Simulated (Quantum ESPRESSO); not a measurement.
# 1T-PdTe2, 1 layer, stepped through biaxial strain, part 5 of 6

What law, if any, do the results for 1T-PdTe2, 1 layer follow against biaxial strain?

Quantum ESPRESSO 7.5; plane-wave DFT, PBE, GBRV ultrasoft pseudopotentials.

So far. Step 7 (Relaxation with pw.x, -3 %): The relaxation lowers the energy by 17 meV an atom. Step 8 (Self-consistent run, -3 %): By band count these two levels touch or overlap: there is no gap, and they are no band edges.

### 9. Relaxing the ions, 3 %

m7.relax.in reads:

```
&control
  prefix = 'm7.relax'
  outdir = './out'
  pseudo_dir = './pseudo'
  nstep = 40
  forc_conv_thr = 0.0003
  calculation = 'relax'
  tstress = .true.
/
&system
  ibrav = 0
  nat = 3
  ntyp = 2
  ecutwfc = 50
  ecutrho = 250
  occupations = 'smearing'
  smearing = 'fd'
  degauss = 0.002
/
&electrons
  conv_thr = 1e-09
  mixing_beta = 0.4
  electron_maxstep = 120
  mixing_mode = 'plain'
/
&ions
/
ATOMIC_SPECIES
  Te  127.6000  te_pbe_v1.uspp.F.UPF
  Pd  106.4200  pd_pbe_v1.4.uspp.F.UPF
CELL_PARAMETERS angstrom
  4.15896918171000 0.00000000000000 0.00000000000000
  -2.07948459034000 3.60177296468000 0.00000000000000
  0.00000000000000 0.00000000000000 17.54099796700000
ATOMIC_POSITIONS crystal
  Te  0.666666666700 0.333333333300 0.420705059300
  Pd  0.000000000000 0.000000000000 0.500000000000
  Te  0.333333333300 0.666666666700 0.579294940700
K_POINTS automatic
  12 12 1 0 0 0
```

Launch:

```bash
$ OMP_NUM_THREADS=1 mpirun -n 4 pw.x -nk 4 -in m7.relax.in > m7.relax.out
```

Output:

```text
[banner, memory and clock lines left out]
Program PWSCF v.7.5 starts
[...]
Message from routine setup:
[...]
number of electrons       =        28.00
     number of Kohn-Sham states=           18
     kinetic-energy cutoff     =      50.0000  Ry
     charge density cutoff     =     250.0000  Ry
[...]
number of k points=    19  Fermi-Dirac smearing, width (Ry)=  0.0020
[...]
Dense  grid:   118379 G-vectors     FFT dimensions: (  40,  40, 180)
[...]
negative rho (up, down):  8.135E-02 0.000E+00
     Starting wfcs are   20 randomized atomic wfcs
[...]
negative rho (up, down):  7.950E-02 0.000E+00
[...]
estimated scf accuracy    <       3.53306424 Ry
[...]
negative rho (up, down):  8.177E-02 0.000E+00
[...]
estimated scf accuracy    <       3.84270559 Ry
[...]
negative rho (up, down):  8.242E-02 0.000E+00
[...]
estimated scf accuracy    <       0.33311167 Ry
[...]
negative rho (up, down):  8.309E-02 0.000E+00
[...]
estimated scf accuracy    <       0.02143029 Ry
[...]
negative rho (up, down):  8.319E-02 0.000E+00
[...]
estimated scf accuracy    <       0.00734627 Ry
[...]
negative rho (up, down):  8.333E-02 0.000E+00
[...]
estimated scf accuracy    <       0.00016711 Ry
[...]
negative rho (up, down):  8.337E-02 0.000E+00
[...]
estimated scf accuracy    <       0.00037421 Ry
[...]
negative rho (up, down):  8.338E-02 0.000E+00
[...]
estimated scf accuracy    <       0.00003874 Ry
[...]
negative rho (up, down):  8.338E-02 0.000E+00
[...]
estimated scf accuracy    <       0.00000019 Ry
[...]
negative rho (up, down):  8.338E-02 0.000E+00
[...]
estimated scf accuracy    <       0.00000062 Ry
[...]
negative rho (up, down):  8.338E-02 0.000E+00
[...]
estimated scf accuracy    <       0.00000004 Ry
[...]
negative rho (up, down):  8.338E-02 0.000E+00
[...]
the Fermi energy is    -0.5875 ev
!    total energy              =    -251.73971984 Ry
     estimated scf accuracy    <          8.6E-10 Ry
     smearing contrib. (-TS)   =      -0.00000202 Ry
     internal energy E=F+TS    =    -251.73971782 Ry
[...]
one-electron contribution =    -742.70219897 Ry
     hartree contribution      =     375.97106736 Ry
     xc contribution           =     -60.04095173 Ry
     ewald contribution        =     175.03236552 Ry
     convergence has been achieved in  12 iterations
     negative rho (up, down):  8.338E-02 0.000E+00
[...]
Total force =     0.027449     Total SCF correction =     0.000030
[...]
negative rho (up, down):  8.338E-02 0.000E+00
[...]
negative rho (up, down):  8.338E-02 0.000E+00
[...]
negative rho (up, down):  8.339E-02 0.000E+00
[...]
estimated scf accuracy    <       0.00000657 Ry
[...]
negative rho (up, down):  8.340E-02 0.000E+00
[...]
estimated scf accuracy    <       0.00000168 Ry
[...]
negative rho (up, down):  8.340E-02 0.000E+00
[...]
estimated scf accuracy    <       0.00000110 Ry
[...]
negative rho (up, down):  8.341E-02 0.000E+00
[...]
estimated scf accuracy    <       0.00000026 Ry
[...]
negative rho (up, down):  8.341E-02 0.000E+00
[...]
estimated scf accuracy    <          9.1E-09 Ry
[...]
negative rho (up, down):  8.341E-02 0.000E+00
[...]
estimated scf accuracy    <          4.5E-09 Ry
[...]
negative rho (up, down):  8.341E-02 0.000E+00
[...]
the Fermi energy is    -0.5838 ev
!    total energy              =    -251.74041884 Ry
     estimated scf accuracy    <          2.2E-10 Ry
     smearing contrib. (-TS)   =      -0.00000184 Ry
     internal energy E=F+TS    =    -251.74041700 Ry
[...]
one-electron contribution =    -744.21443958 Ry
     hartree contribution      =     376.71730274 Ry
     xc contribution           =     -60.04979614 Ry
     ewald contribution        =     175.80651598 Ry
     convergence has been achieved in   7 iterations
     negative rho (up, down):  8.341E-02 0.000E+00
[...]
Total force =     0.023475     Total SCF correction =     0.000004
[...]
negative rho (up, down):  8.341E-02 0.000E+00
[...]
WARNING: bfgs curvature condition failed, Theta= 0.935
[...]
negative rho (up, down):  8.340E-02 0.000E+00
[...]
negative rho (up, down):  8.342E-02 0.000E+00
[...]
estimated scf accuracy    <       0.00000812 Ry
[...]
negative rho (up, down):  8.342E-02 0.000E+00
[...]
estimated scf accuracy    <       0.00000180 Ry
[...]
negative rho (up, down):  8.343E-02 0.000E+00
[...]
estimated scf accuracy    <       0.00000050 Ry
[...]
negative rho (up, down):  8.343E-02 0.000E+00
[...]
estimated scf accuracy    <       0.00000049 Ry
[...]
negative rho (up, down):  8.343E-02 0.000E+00
[...]
estimated scf accuracy    <       0.00000001 Ry
[...]
negative rho (up, down):  8.343E-02 0.000E+00
[...]
estimated scf accuracy    <          1.8E-09 Ry
[...]
negative rho (up, down):  8.343E-02 0.000E+00
[...]
estimated scf accuracy    <          1.3E-10 Ry
[...]
negative rho (up, down):  8.343E-02 0.000E+00
[...]
estimated scf accuracy    <          8.6E-11 Ry
[...]
negative rho (up, down):  8.343E-02 0.000E+00
[...]
the Fermi energy is    -0.5752 ev
!    total energy              =    -251.74106053 Ry
     estimated scf accuracy    <          1.5E-12 Ry
     smearing contrib. (-TS)   =      -0.00000193 Ry
     internal energy E=F+TS    =    -251.74105860 Ry
[...]
one-electron contribution =    -745.87502612 Ry
     hartree contribution      =     377.53694537 Ry
     xc contribution           =     -60.05972021 Ry
     ewald contribution        =     176.65674236 Ry
     convergence has been achieved in   9 iterations
     negative rho (up, down):  8.343E-02 0.000E+00
[...]
Total force =     0.019012     Total SCF correction =     0.000001
[...]
negative rho (up, down):  8.343E-02 0.000E+00
[...]
negative rho (up, down):  8.343E-02 0.000E+00
[...]
negative rho (up, down):  8.345E-02 0.000E+00
[...]
estimated scf accuracy    <       0.00001873 Ry
[...]
negative rho (up, down):  8.346E-02 0.000E+00
[...]
estimated scf accuracy    <       0.00000409 Ry
[...]
negative rho (up, down):  8.346E-02 0.000E+00
[...]
estimated scf accuracy    <       0.00000130 Ry
[...]
negative rho (up, down):  8.347E-02 0.000E+00
[...]
estimated scf accuracy    <       0.00000117 Ry
[...]
negative rho (up, down):  8.347E-02 0.000E+00
[...]
estimated scf accuracy    <       0.00000002 Ry
[...]
negative rho (up, down):  8.347E-02 0.000E+00
[...]
estimated scf accuracy    <          4.8E-09 Ry
[...]
negative rho (up, down):  8.347E-02 0.000E+00
[...]
estimated scf accuracy    <          3.1E-10 Ry
[...]
negative rho (up, down):  8.347E-02 0.000E+00
[...]
estimated scf accuracy    <          3.1E-10 Ry
[...]
negative rho (up, down):  8.347E-02 0.000E+00
[...]
the Fermi energy is    -0.5550 ev
!    total energy              =    -251.74176659 Ry
     estimated scf accuracy    <          2.9E-12 Ry
     smearing contrib. (-TS)   =      -0.00000259 Ry
     internal energy E=F+TS    =    -251.74176400 Ry
[...]
one-electron contribution =    -748.35908007 Ry
     hartree contribution      =     378.76279718 Ry
     xc contribution           =     -60.07481050 Ry
     ewald contribution        =     177.92932939 Ry
     convergence has been achieved in   9 iterations
     negative rho (up, down):  8.347E-02 0.000E+00
[...]
Total force =     0.012127     Total SCF correction =     0.000002
[...]
negative rho (up, down):  8.347E-02 0.000E+00
[...]
negative rho (up, down):  8.347E-02 0.000E+00
[...]
negative rho (up, down):  8.349E-02 0.000E+00
[...]
estimated scf accuracy    <       0.00004289 Ry
[...]
negative rho (up, down):  8.351E-02 0.000E+00
[...]
estimated scf accuracy    <       0.00000879 Ry
[...]
negative rho (up, down):  8.352E-02 0.000E+00
[...]
estimated scf accuracy    <       0.00000230 Ry
[...]
negative rho (up, down):  8.353E-02 0.000E+00
[...]
estimated scf accuracy    <       0.00000167 Ry
[...]
negative rho (up, down):  8.353E-02 0.000E+00
[...]
estimated scf accuracy    <       0.00000006 Ry
[...]
negative rho (up, down):  8.353E-02 0.000E+00
[...]
estimated scf accuracy    <       0.00000001 Ry
[...]
negative rho (up, down):  8.353E-02 0.000E+00
[...]
estimated scf accuracy    <          3.5E-10 Ry
[...]
negative rho (up, down):  8.353E-02 0.000E+00
[...]
estimated scf accuracy    <          2.8E-10 Ry
[...]
negative rho (up, down):  8.353E-02 0.000E+00
[...]
the Fermi energy is    -0.5195 ev
!    total energy              =    -251.74222813 Ry
     estimated scf accuracy    <          4.8E-11 Ry
     smearing contrib. (-TS)   =      -0.00000496 Ry
     internal energy E=F+TS    =    -251.74222317 Ry
[...]
one-electron contribution =    -752.06964713 Ry
     hartree contribution      =     380.59376379 Ry
     xc contribution           =     -60.09796592 Ry
     ewald contribution        =     179.83162609 Ry
     convergence has been achieved in   9 iterations
     negative rho (up, down):  8.353E-02 0.000E+00
[...]
Total force =     0.001379     Total SCF correction =     0.000015
[...]
negative rho (up, down):  8.353E-02 0.000E+00
[...]
negative rho (up, down):  8.353E-02 0.000E+00
[...]
negative rho (up, down):  8.353E-02 0.000E+00
[...]
estimated scf accuracy    <       0.00000070 Ry
[...]
negative rho (up, down):  8.353E-02 0.000E+00
[...]
estimated scf accuracy    <       0.00000014 Ry
[...]
negative rho (up, down):  8.354E-02 0.000E+00
[...]
estimated scf accuracy    <       0.00000003 Ry
[...]
negative rho (up, down):  8.354E-02 0.000E+00
[...]
estimated scf accuracy    <       0.00000002 Ry
[...]
negative rho (up, down):  8.354E-02 0.000E+00
[...]
estimated scf accuracy    <          8.8E-10 Ry
[...]
negative rho (up, down):  8.354E-02 0.000E+00
[...]
estimated scf accuracy    <          1.6E-10 Ry
[...]
negative rho (up, down):  8.354E-02 0.000E+00
[...]
the Fermi energy is    -0.5148 ev
!    total energy              =    -251.74223400 Ry
     estimated scf accuracy    <          7.4E-12 Ry
     smearing contrib. (-TS)   =      -0.00000543 Ry
     internal energy E=F+TS    =    -251.74222856 Ry
[...]
one-electron contribution =    -752.54413605 Ry
     hartree contribution      =     380.82783509 Ry
     xc contribution           =     -60.10097887 Ry
     ewald contribution        =     180.07505127 Ry
     convergence has been achieved in   7 iterations
     negative rho (up, down):  8.354E-02 0.000E+00
[...]
Total force =     0.000035     Total SCF correction =     0.000003
[...]
negative rho (up, down):  8.354E-02 0.000E+00
[...]
```

Elapsed: 2 min, on 4 MPI ranks of Arm Neoverse V1, shared host; peak memory 0.8 GiB; 8 min of CPU time.

The steps of the relaxation:

```csv
step,energy less that of the first step (eV),largest force (eV/Å)
1,0.0000,0.4990
2,-0.0095,0.4268
3,-0.0182,0.3457
4,-0.0278,0.2205
5,-0.0341,0.0251
6,-0.0342,0.0006
```

The atoms that moved most (Å):

```csv
atom,dx,dy,dz,length
Te1,0.000,0.000,0.067,0.067
Te3,0.000,0.000,-0.067,0.067
```

The relaxed structure:

```xyz
3
Lattice="4.1590 0.0000 0.0000 -2.0795 3.6018 0.0000 0.0000 0.0000 17.5410" Properties=species:S:1:pos:R:3
Te    2.0795    1.2006    7.4468
Pd    0.0000    0.0000    8.7705
Te    0.0000    2.4012   10.0942
```

The relaxation lowers the energy by 11 meV an atom.

This step gave:

```
free energy  : -3425.1276 eV
Fermi energy : -0.5148 eV
```

### 10. Self-consistent run, 3 %

m7.scf.in reads:

```
&control
  prefix = 'm7.scf'
  outdir = './out'
  pseudo_dir = './pseudo'
  calculation = 'scf'
  tprnfor = .true.
/
&system
  ibrav = 0
  nat = 3
  ntyp = 2
  ecutwfc = 40
  ecutrho = 200
  occupations = 'smearing'
  smearing = 'fd'
  degauss = 0.002
  nbnd = 18
/
&electrons
  conv_thr = 1e-09
  mixing_beta = 0.4
  electron_maxstep = 120
  mixing_mode = 'plain'
/
ATOMIC_SPECIES
  Te  127.6000  te_pbe_v1.uspp.F.UPF
  Pd  106.4200  pd_pbe_v1.4.uspp.F.UPF
CELL_PARAMETERS angstrom
  4.15896918171000 0.00000000000000 0.00000000000000
  -2.07948459034000 3.60177296468000 0.00000000000000
  0.00000000000000 0.00000000000000 17.54099796700000
ATOMIC_POSITIONS crystal
  Te  0.666666666700 0.333333333300 0.424535984300
  Pd  0.000000000000 0.000000000000 0.500000000000
  Te  0.333333333300 0.666666666700 0.575464015700
K_POINTS automatic
  12 12 1 0 0 0
```

Launch:

```bash
$ OMP_NUM_THREADS=1 mpirun -n 4 pw.x -nk 4 -in m7.scf.in > m7.scf.out
```

Output:

```text
[banner, memory and clock lines left out]
Program PWSCF v.7.5 starts
[...]
Message from routine setup:
[...]
number of electrons       =        28.00
     number of Kohn-Sham states=           18
     kinetic-energy cutoff     =      40.0000  Ry
     charge density cutoff     =     200.0000  Ry
[...]
number of k points=    19  Fermi-Dirac smearing, width (Ry)=  0.0020
[...]
Dense  grid:    84791 G-vectors     FFT dimensions: (  36,  36, 150)
[...]
negative rho (up, down):  7.820E-02 0.000E+00
     Starting wfcs are   20 randomized atomic wfcs
[...]
negative rho (up, down):  7.768E-02 0.000E+00
[...]
estimated scf accuracy    <       3.47515521 Ry
[...]
negative rho (up, down):  7.945E-02 0.000E+00
[...]
estimated scf accuracy    <       3.59779832 Ry
[...]
negative rho (up, down):  8.004E-02 0.000E+00
[...]
estimated scf accuracy    <       0.31332357 Ry
[...]
negative rho (up, down):  8.084E-02 0.000E+00
[...]
estimated scf accuracy    <       0.02227154 Ry
[...]
negative rho (up, down):  8.098E-02 0.000E+00
[...]
estimated scf accuracy    <       0.00701863 Ry
[...]
negative rho (up, down):  8.115E-02 0.000E+00
[...]
estimated scf accuracy    <       0.00017153 Ry
[...]
negative rho (up, down):  8.123E-02 0.000E+00
[...]
estimated scf accuracy    <       0.00034893 Ry
[...]
negative rho (up, down):  8.123E-02 0.000E+00
[...]
estimated scf accuracy    <       0.00003644 Ry
[...]
negative rho (up, down):  8.124E-02 0.000E+00
[...]
estimated scf accuracy    <       0.00000079 Ry
[...]
negative rho (up, down):  8.125E-02 0.000E+00
[...]
estimated scf accuracy    <       0.00000082 Ry
[...]
negative rho (up, down):  8.125E-02 0.000E+00
[...]
estimated scf accuracy    <       0.00000005 Ry
[...]
negative rho (up, down):  8.125E-02 0.000E+00
[...]
estimated scf accuracy    <       0.00000001 Ry
[...]
negative rho (up, down):  8.125E-02 0.000E+00
[...]
the Fermi energy is    -0.5146 ev
!    total energy              =    -251.74160477 Ry
     estimated scf accuracy    <          1.1E-10 Ry
     smearing contrib. (-TS)   =      -0.00000544 Ry
     internal energy E=F+TS    =    -251.74159933 Ry
[...]
one-electron contribution =    -752.54297488 Ry
     hartree contribution      =     380.82690416 Ry
     xc contribution           =     -60.10057989 Ry
     ewald contribution        =     180.07505128 Ry
     convergence has been achieved in  13 iterations
     negative rho (up, down):  8.125E-02 0.000E+00
[...]
Total force =     0.000074     Total SCF correction =     0.000001
[...]
```

It took 16 s on 4 MPI ranks; peak memory 0.51 GiB; 65 s of CPU time.

Read from the output:

* free energy: -3425.1190 eV
* Fermi energy: -0.5146 eV
* valence top, on the run's zero: -0.7016 eV
* conduction bottom, on the run's zero: -0.3468 eV
* gap by band count: 0.3548 eV

(Continued in part 6 of 6.)

[Logs are printed without paths, hosts, clocks, repeated set-up lines and the standing remarks that a program may print on its own settings, such as how far it seeks lower states.]

[Hosts, paths, dates, database ids (printed as entryN), source tags and the programs' standing remarks are cut or masked in the printed files.]

[Maps of the electrostatic potential energy from the unnamed code leave out the sawtooth potential of an applied field or a dipole correction, so their vacuum need not be flat; planar profiles and work functions include it.]
